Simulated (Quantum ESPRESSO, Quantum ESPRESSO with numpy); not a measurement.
Computed results, one entry a study.

```json
{"subject": "Ag3TeBr (invented, antiperovskite type): band edges, effective masses and transport", "lattice_ang": [[5.3697, 0.0, 0.0], [0.0, 5.3697, 0.0], [0.0, 0.0, 5.3697]], "atoms": [["Br", 0.0, 0.0, 0.0], ["Te", 0.5, 0.5, 0.5], ["Ag", 0.5, 0.5, 0.0], ["Ag", 0.5, 0.0, 0.5], ["Ag", 0.0, 0.5, 0.5]], "method": "DFT PBE, scalar-relativistic, plane waves, SSSP efficiency pseudopotentials", "program": "Quantum ESPRESSO 7.5 and Quantum ESPRESSO with numpy post-processing", "settings_of_one_run": "cutoff 45 Ry, 6×6×6 k-mesh, Marzari-Vanderbilt occupations, smearing width 0.02 Ry, SCF threshold 1.00e-11 Ry", "cost": "8 runs, 17 min in all on 4 MPI ranks of Intel Xeon Platinum 8488C (Sapphire Rapids), shared host (the runs of this entry)", "notes": "The structure was built from a prototype and need not be the compound’s stable phase. At 300 K and 1e18 cm⁻³ the holes give a Lorenz number of 2.17e-8 V²/K², against 1.86e-8 for one parabolic band: non-parabolic or further bands raise it, and so does an edge that the interpolation resolves poorly, so the value is rough. Semilocal functionals usually give gaps that are too small, and light masses that are too light along with them. Spin–orbit coupling is left out, which can shift and split bands of the heavier elements. The structure was built on a prototype and is not known to exist; its stability against other structures was not tested. An elastic constant combination is negative: this structure is mechanically unstable.", "results": {"gap": "1.271 eV, indirect", "valence_band_maximum": "M", "conduction_band_minimum": "Γ", "electron_masses_m": "0.211, 0.211, 0.211", "hole_valleys": "3", "hole_masses_along_100_from_the_top_branch_down_m": "1.03, 1.03", "hole_masses_along_111_from_the_top_branch_down_m": "1.5, 0.57", "seebeck_coefficient_at_300_k_n_type_1e19_cm_minus3_x_y_z": "-122, -122, -122 µV/K", "seebeck_coefficient_at_300_k_p_type_1e19_cm_minus3_x_y_z": "481, 481, 481 µV/K"}}
```

[Launcher and loader lines and one remark on files are left out of these logs.]

[Logs are printed without paths, hosts, clocks, repeated set-up lines and the standing remarks that a program may print on its own settings, such as how far it seeks lower states.]

[Hosts, paths, dates, database ids (printed as entryN), source tags and the programs' standing remarks are cut or masked in the printed files.]
